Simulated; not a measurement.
# NaI (model cell, started as CsCl type): from the cell to its phonons, part 2 of 3

Aim: the vibrations of NaI (model cell, started as CsCl type), their spectra, and whether the structure is stable.

DFT PBEsol, scalar-relativistic, plane waves, PAW.

So far. Step 4 (Relaxing to small forces for the phonons): The forces vanish by symmetry and the pressure is 0.000 GPa, within the tolerances set. The cell now holds 31.70 Å³/atom. The relaxed cell has a = 3.987 Å (conventional setting).

The structure was built from a prototype and need not be the compound's stable phase.

## Step 5: Linear response at the zone centre

The zone centre comes first: it holds the modes that light can see, as far as symmetry allows. The response to a homogeneous field gives the Born charges and the dielectric tensor, and its change with displacement the Raman tensors.

File input.yaml:

```yaml
crystal:
  lattice:
    - [3.987300671, 0.0, 0.0]
    - [0.0, 3.987300671, 0.0]
    - [0.0, 0.0, 3.987300671]
  atoms:
    - { symbol: Na, position: [0.0, 0.0, 0.0] }
    - { symbol: I, position: [0.5, 0.5, 0.5] }
kpoints:
  mp_grid: { grid: [8, 8, 8] }
hamiltonian:
  xc: pbesol
scf:
  occupations: { method: fixed }
output:
  eigenvalues: true
phonons:
  method: dfpt
  dielectric: true
  rigid_motions: translations
  raman: true
```

On the command line:

```sh
> dft run input.yaml --threads 4 --pin off --max-ram 7168MiB --backend cpu --events-out ev --progress --plain --runs-dir out
```

Numbers of over 12 decimals in the logs are rounded to 6 here.

The program printed:

```text
[...]
Crystal: 2 atoms, lattice volume = 63.392 Å³
Basis set: ecut = 420 eV, 1237 PW (Γ), exchange–correlation on 54×54×54 points (8 copies of the dense FFT grid, shifted against one another)
Bands: 17, of which v1, the nominal top of the filled ones, is band 13 counted from 1 (12 counted from 0)
Symmetry: 48 space group operations
k-points: 75 of 512 (irreducible under 8 space group operations, time reversal used)
[...]
SCF iter   1: F=—  HF=-8910.410347 eV  |F-HF|=—  |Δ(HF+E_count)|=         —  Δρ=1.92e-3  dr2=1.25e-3  ethr=1.77e-3  ⟨swp⟩=5.0  Hψ=5618  notcnv=0  defer=135
[...]
SCF iter   9: F=-8910.408548 eV  HF=-8910.408548 eV  |F-HF|=1.82e-12  |Δ(HF+E_count)|=  5.28e-11  Δρ=5.62e-8  dr2=3.94e-12  ethr=1.00e-12  ⟨swp⟩=8.9  Hψ=7230  notcnv=0
SCF 1 converged in 9 iterations: F = -8910.408548 eV  dr2 = 3.94e-12
[...]
DFPT response loops at Γ: preconditioner auto → none (the input reference at scf.mixing.eps_inf says where Resta's filter doesn't serve); β = 0.50; Broyden in place of MSR1
── the response to a field inside a basis, on 10×10×10 k-points: an SCF that follows is theirs, and a resumed run solves both again ──
Bands: 14, of which v1, the nominal top of the filled ones, is band 13 counted from 1 (12 counted from 0)
k-points: 35
[...]
Eigensolver: Dense (35 Hₖ)
SCF iter   1: F=—  HF=-8910.402963 eV  |F-HF|=—  |Δ(HF+E_count)|=         —  Δρ=7.87e-5  dr2=7.08e-7  ethr=1.00e-1
[...]
SCF iter   5: F=-8910.402965 eV  HF=-8910.402965 eV  |F-HF|=1.46e-11  |Δ(HF+E_count)|=  2.24e-10  Δρ=2.85e-7  dr2=4.19e-11  ethr=3.13e-12
SCF 1 converged in 5 iterations: F = -8910.402965 eV  dr2 = 4.19e-11
[...]
WARN: field response: ε∞ stands inside a basis, on 10×10×10 points; the force constants stand on the 8×8×8 k-mesh, whose period is 13.85 times the interband length at k = (0.0000, 0.0000, 0.0000), direct gap 2.974 eV, under 14: take them and everything formed from them as unconverged, and compare with a denser kpoints.mp_grid
SCF converged after 9 iterations
Free energy (F): -8910.408548 eV
[...]
Internal energy: -8910.408548 eV  (E = F + TS)
E sigma→0 (E₀):  -8910.408548 eV
Fermi energy:    4.568359 eV
[...]
--- Band table (eV; the first three rows and the last of 75) ---
  k-point 0: bands = [... 9 lower, -7.4583, 3.8615, 3.8615, 3.8615, 6.8357, 9.9818, 9.9818, 15.9362]
  k-point 1: bands = [... 9 lower, -7.4091, 3.2236, 3.9090, 3.9090, 7.3046, 10.1137, 10.5110, 14.9016]
  k-point 2: bands = [... 9 lower, -7.2844, 2.1575, 4.0292, 4.0292, 8.0361, 10.5010, 11.5186, 13.6604]
  k-point 74: bands = [... 9 lower, -6.4716, 2.3017, 2.3017, 2.3017, 8.5848, 8.5848, 8.5848, 11.2703]
--- Phonons (Γ-DFPT): 2 representative perturbations + reference, on 75 of 512 k-points (Σ response iterations 6) ---
  k mesh reduced under 8 symmetry operations, with k and −k counted as one. Each operation leaves every solved perturbation unchanged. A smaller set is not considered because the run solves the response to a homogeneous field
  ASR residual: 7.005e-6 → 0.000e0 eV/Å²; symmetrization residual: 4.145e-6 eV/Å²
  ASR residual per site (eV/Å²): 1.85e-6 7.00e-6
  Γ frequencies (cm⁻¹): 0.00 0.00 0.00 53.25 53.25 53.25
  ε∞ (high-frequency dielectric tensor):
        3.844517     0.000000     0.000000
        0.000000     3.844517     0.000000
        0.000000     0.000000     3.844517
  ε⁰ (static dielectric tensor: ions relaxed, cell fixed):
       28.544037     0.000000    -0.000000
        0.000000    28.544037    -0.000000
       -0.000000    -0.000000    28.544037
  ε⁰ − ε∞ (ionic part):
       24.699519     0.000000    -0.000000
        0.000000    24.699519    -0.000000
       -0.000000    -0.000000    24.699519
  softest optical mode at Γ: 53.25 cm⁻¹; the repairs (sum rule, projections) moved no ω² at Γ by more than (0.56 cm⁻¹)²
  Born effective charges Z* (e; rows j = field, columns β = displacement):
    site 0:
         1.32525    0.00000   -0.00000
         0.00000    1.32525    0.00000
        -0.00000    0.00000    1.32525
    site 1:
        -1.32525   -0.00000    0.00000
        -0.00000   -1.32525    0.00000
         0.00000    0.00000   -1.32525
  Z* charge neutrality: 4.321e-3 e pre-enforcement
  solved inside a basis spanned on kpoints, on 10×10×10 k-points transformed towards the longest dipole: ε∞ is read to err by 1.3e-2, Z* by 2.1e-2 e (field_mesh: kpoints solves on kpoints); Z* is corrected for what the basis lacks
  Raman tensors (in the event stream and the table raman_tensors.tsv): an entry may err by 7.4e-4 Å², one of the second-order susceptibility by 1.3e-19 pm/V (basis, points and sum rule); their sum over the sites missed zero by 2.965e-21 Å² ahead of its enforcement
  optical modes at Γ without the LO–TO term, one row a degenerate level:
      ω (cm⁻¹)  modes    IR ((D/Å)²/amu)  static Raman (Å⁴/amu)  depolarisation
         53.25      3             6.2453                 0.0000               —
  optical modes at Γ + LO–TO along q̂ = [1.0000, 0.0000, 0.0000]:
      ω (cm⁻¹)  modes    IR ((D/Å)²/amu)  static Raman (Å⁴/amu)  depolarisation
         53.25      2             4.1635                 0.0000               —
        145.10      1             2.0818                 0.0000               —
  optical modes at Γ + LO–TO along q̂ = [0.0000, 1.0000, 0.0000]:
      ω (cm⁻¹)  modes    IR ((D/Å)²/amu)  static Raman (Å⁴/amu)  depolarisation
         53.25      2             4.1635                 0.0000               —
        145.10      1             2.0818                 0.0000               —
  optical modes at Γ + LO–TO along q̂ = [0.0000, 0.0000, 1.0000]:
      ω (cm⁻¹)  modes    IR ((D/Å)²/amu)  static Raman (Å⁴/amu)  depolarisation
         53.25      2             4.1635                 0.0000               —
        145.10      1             2.0818                 0.0000               —
```

Wall time 33 s (4 threads of Intel Xeon Platinum 8375C at 2.90GHz (Ice Lake), shared host); peak memory 0.86 GiB; 2 min of CPU time.

The column dr2 measures how far the density is from self-consistency, as an energy; F and HF (Harris–Foulkes) agree once it is small.

Numbers from this step:

| Item | Value |
| --- | --- |
| sum-rule residual before enforcement | 7.00e-6 eV/Å² |
| miss of the charge sum rule | 0.004321 e |
| estimated error of the dielectric tensor | 0.01278 |
| estimated error of the Born charges | 0.02069 e |
| point group | m-3m |
| highest optical mode at the zone centre (no LO-TO term) | 53.25 cm⁻¹ |
| lowest optical zone-centre mode | 53.25 cm⁻¹ |
| mean high-frequency dielectric constant | 3.845 |
| largest Born charge (third of the trace) | 1.325 e |
| mean static dielectric constant | 28.54 |
| top of the zone-centre spectrum with the field | 145.1 cm⁻¹ |

Without the LO-TO term. Patterns of degenerate modes are one choice out of their space. Modes at Γ, with each element's share of the kinetic energy:

| mode | frequency (cm⁻¹) | symmetry | Na % | I % |
| --- | --- | --- | --- | --- |
| 1 | 0.0 | acoustic | 15 | 85 |
| 2 | 0.0 | acoustic | 15 | 85 |
| 3 | 0.0 | acoustic | 15 | 85 |
| 4 | 53.2 | T1u | 85 | 15 |
| 5 | 53.2 | T1u | 85 | 15 |
| 6 | 53.2 | T1u | 85 | 15 |

Displacements in mode 4 (53.2 cm⁻¹), the largest set to 1:
```
Na1  0.00  1.00  0.00
I2   0.00 -0.18  0.00
```

Optical modes at the zone centre, without and with the macroscopic field of the longitudinal modes; each column is sorted by frequency, so a row need not hold one and the same mode. Modes with and without the field, by row:

| rank among optical modes | no field (cm⁻¹) | q along (1, 0, 0) (cm⁻¹) |
| --- | --- | --- |
| 1 | 53.2 | 53.2 |
| 2 | 53.2 | 53.2 |
| 3 | 53.2 | 145.1 |

Born charge (rows field, columns displacement) (e), principal values of the symmetric part by kind of site:

| atom | atoms with these values | low | middle | high | mean |
| --- | --- | --- | --- | --- | --- |
| Na1 | 1 | 1.33 | 1.33 | 1.33 | 1.33 |
| I2 | 1 | -1.33 | -1.33 | -1.33 | -1.33 |

In full for I2:

```
-1.33  0.00  0.00
 0.00 -1.33  0.00
 0.00  0.00 -1.33
```

High-frequency dielectric tensor:

```
3.84 0.00 0.00
0.00 3.84 0.00
0.00 0.00 3.84
```

Static dielectric tensor (ions relaxed, fixed cell):

```
28.54  0.00  0.00
 0.00 28.54  0.00
 0.00  0.00 28.54
```

Transverse modes. Infrared lines, with heights relative to the strongest:

| position (cm⁻¹) | label | relative intensity |
| --- | --- | --- |
| 53 | T1u | 100 |

Before it was imposed, the acoustic sum rule was missed by 7.0e-6 eV/Å² and the charge sum rule by 0.0043 e. Small misses are needed for a sound result but don't prove that mesh and cutoff are converged. The lowest optical mode is real, 53.2 cm⁻¹.

The log warns of the k mesh: “the force constants stand on the 8×8×8 k-mesh, whose period is 13.85 times the interband length at k = (0.0000, 0.0000, 0.0000), direct gap 2.974 eV, under 14: take them and everything formed from them as unconverged”.

## Step 6: Response at finite wavevector

Stability and thermal properties need the whole zone. Linear response on a 4×4×4 q mesh gives force constants as far as a supercell of that size would, and the tensors from the zone-centre run are typed in so that the long-range dipole term is interpolated apart.

input.yaml, the sections that differ from step 5:

```yaml
phonons:
  method: dfpt
  qmesh: [4, 4, 4]
  temperatures: { t_max: 1000, t_step: 50 }
  qpath:
    path:
      - [[0.0, 0.0, 0.0], [0.0, 0.5, 0.0], [0.5, 0.5, 0.0], [0.0, 0.0, 0.0], [0.5, 0.5, 0.5], [0.0, 0.5, 0.0]]
      - [[0.5, 0.5, 0.5], [0.5, 0.5, 0.0]]
    npoints: 10
  non_analytic_term:
    high_frequency_dielectric_tensor: [[3.8445, 0.0, 0.0], [0.0, 3.8445, 0.0], [0.0, 0.0, 3.8445]]
    born_effective_charges:
      - { species: Na, tensor: [[1.3253, 0.0, 0.0], [0.0, 1.3253, 0.0], [0.0, 0.0, 1.3253]] }
      - { species: I, tensor: [[-1.3253, 0.0, 0.0], [0.0, -1.3253, 0.0], [0.0, 0.0, -1.3253]] }
    source: "zone-centre run at this cell"
# crystal, kpoints, hamiltonian, scf, output: as in step 5
```

The program printed:

```text
[...]
Crystal: 2 atoms, lattice volume = 63.392 Å³
Basis set: ecut = 420 eV, 1237 PW (Γ), exchange–correlation on 54×54×54 points (8 copies of the dense FFT grid, shifted against one another)
Bands: 17, of which v1, the nominal top of the filled ones, is band 13 counted from 1 (12 counted from 0)
Symmetry: 48 space group operations
k-points: 35 of 512
[...]
SCF iter   1: F=—  HF=-8910.410302 eV  |F-HF|=—  |Δ(HF+E_count)|=         —  Δρ=1.92e-3  dr2=1.27e-3  ethr=1.77e-3  ⟨swp⟩=5.0  Hψ=2629  notcnv=0  defer=61
[...]
SCF iter   9: F=-8910.408548 eV  HF=-8910.408548 eV  |F-HF|=1.82e-12  |Δ(HF+E_count)|=  2.36e-11  Δρ=3.26e-8  dr2=1.20e-12  ethr=1.00e-12  ⟨swp⟩=7.3  Hψ=3600  notcnv=0
SCF 1 converged in 9 iterations: F = -8910.408548 eV  dr2 = 1.20e-12
[...]
NSCF: frozen V_eff on 35 k-points
[...]
DFPT response loops at q = (0, 0, 0) (fractional): preconditioner auto → none (the input reference at scf.mixing.eps_inf says where Resta's filter doesn't serve); β = 0.50; Broyden in place of MSR1
[...]
SCF converged after 9 iterations
Free energy (F): -8910.408548 eV
[...]
Internal energy: -8910.408548 eV  (E = F + TS)
E sigma→0 (E₀):  -8910.408548 eV
Fermi energy:    4.568360 eV
[...]
--- Band table (eV; the first three rows and the last of 35) ---
  k-point 0: bands = [... 9 lower, -7.4583, 3.8615, 3.8615, 3.8615, 6.8357, 9.9818, 9.9818, 15.9362]
  k-point 1: bands = [... 9 lower, -7.4091, 3.2236, 3.9090, 3.9090, 7.3046, 10.1137, 10.5110, 14.9016]
  k-point 2: bands = [... 9 lower, -7.2844, 2.1575, 4.0292, 4.0292, 8.0361, 10.5010, 11.5186, 13.6604]
  k-point 34: bands = [... 9 lower, -6.4716, 2.3017, 2.3017, 2.3017, 8.5848, 8.5848, 8.5848, 11.2703]
--- Phonons (Γ-DFPT): 2 representative perturbations + reference (Σ response iterations 6) ---
  ASR residual: 5.036e-6 → 0.000e0 eV/Å²; symmetrization residual: 4.514e-6 eV/Å²
  ASR residual per site (eV/Å²): 4.77e-6 5.04e-6
  Γ frequencies (cm⁻¹): 0.00 0.00 0.00 53.25 53.25 53.25
--- Phonons (arbitrary-q DFPT): 10 irreducible q on the 4×4×4 mesh ---
  q = [0.0000, 0.0000, 0.0000] (star 1, of the zone-centre solve; hermiticity 4.45e-5, symmetrization 3.70e-10): -0.00 -0.00 0.00 53.25 53.25 53.25
  q = [0.0000, 0.0000, 0.2500] (star 6, 4 solved perturbations in 640 linear systems a pass and spin channel, the states on 200 of 512 k-point pairs; hermiticity 2.16e-6, symmetrization 6.88e-12): -18.69 -18.69 51.85 51.85 64.97 155.79
[...]
q = [0.0000, 0.2500, -0.5000] (star 12, 6 solved perturbations on 200 of 512 k-point pairs; hermiticity 1.59e-6, symmetrization 1.55e-13): -41.40 47.54 55.65 71.44 84.06 120.82
[...]
sum rule: each row above includes the acoustic sum rule's correction from the zone centre's row sums; it moved no ω² by more than (0.24 cm⁻¹)²
  mesh force constants: q→R imaginary residual 2.23e-19; ASR residual 5.036e-6 → 0.000e0 eV/Å²; symmetrization residual 6.661e-16 eV/Å²
  interpolated dispersion: 63 rows × 6 modes
  density of states and harmonic sums: on the 16×16×16 q-mesh, interpolated from the force constants of a 4×4×4 supercell (with the dipole–dipole term of supplied tensors)
  largest difference from the sums on the solved wave vectors: F 5.80e-2 eV, S 6.97e-5 and C_V 1.22e-5 eV/K
  zero-point energy: 0.024086 eV/cell   skipped modes (ω ≤ 0): 111, of them read as no rigid motion or as one in doubt: 108 (6.145e-1 modes/cell left out, lowest -50.51 cm⁻¹)   left out of the sums: 1.03e-1 of the cell's modes: C_V's classical limit lies that fraction below 3 k_B per atom; for a crystal, a wire or a layer, F and S can be off by more, and a phonons.interpolated_qmesh denser along its periods is the remedy for the sampling
```

Elapsed: 93 s, on 4 threads; peak memory 1.1 GiB; 5.9 min of CPU time.

This step gave:

* sum-rule residual before enforcement: 5.04e-6 eV/Å²
* lowest frequency on the path: -50.51 cm⁻¹
* highest frequency on the path or at a solved wavevector: 165.8 cm⁻¹
* lowest mode on the q mesh (acoustic modes at Γ apart): -50.51 cm⁻¹

Frequencies (cm⁻¹) solved at each irreducible wavevector; negative means imaginary. Frequencies by wavevector, by row:

| q in reciprocal lattice units | star | mode 1 | mode 2 | mode 3 | mode 4 | mode 5 | mode 6 |
| --- | --- | --- | --- | --- | --- | --- | --- |
| 0 0 0 | 1 | 0 | 0 | 0 | 53.2 | 53.2 | 53.2 |
| 0 0 0.25 | 6 | -18.7 | -18.7 | 51.9 | 51.9 | 65 | 155.8 |
| 0 0 -0.5 | 3 | -31.8 | -31.8 | 52.6 | 52.6 | 87.5 | 165.8 |
| 0 0.25 0.25 | 12 | -30.6 | 49.3 | 60.1 | 61.9 | 72.7 | 123.5 |
| 0 0.25 -0.5 | 12 | -41.4 | 47.5 | 55.6 | 71.4 | 84.1 | 120.8 |
| 0 -0.5 -0.5 | 3 | -50.5 | 42 | 77.4 | 77.4 | 87.7 | 87.7 |
| 0.25 0.25 0.25 | 8 | 55.8 | 55.8 | 56.3 | 74.3 | 74.3 | 101.5 |
| 0.25 0.25 -0.5 | 12 | 48.2 | 50.2 | 69.5 | 77.7 | 79.5 | 104.1 |
| 0.25 -0.5 -0.5 | 6 | 40.8 | 73.9 | 73.9 | 76.3 | 92.4 | 92.4 |
| -0.5 -0.5 -0.5 | 1 | 68.4 | 68.4 | 68.4 | 98.8 | 98.8 | 98.8 |

(Part 2 of 3 ends here.)

[Logs are printed without paths, hosts, clocks, repeated set-up lines and the standing remarks that a program may print on its own settings, such as how far it seeks lower states.]

[Hosts, paths, dates, database ids (printed as entryN), source tags and the programs' standing remarks are cut or masked in the printed files.]
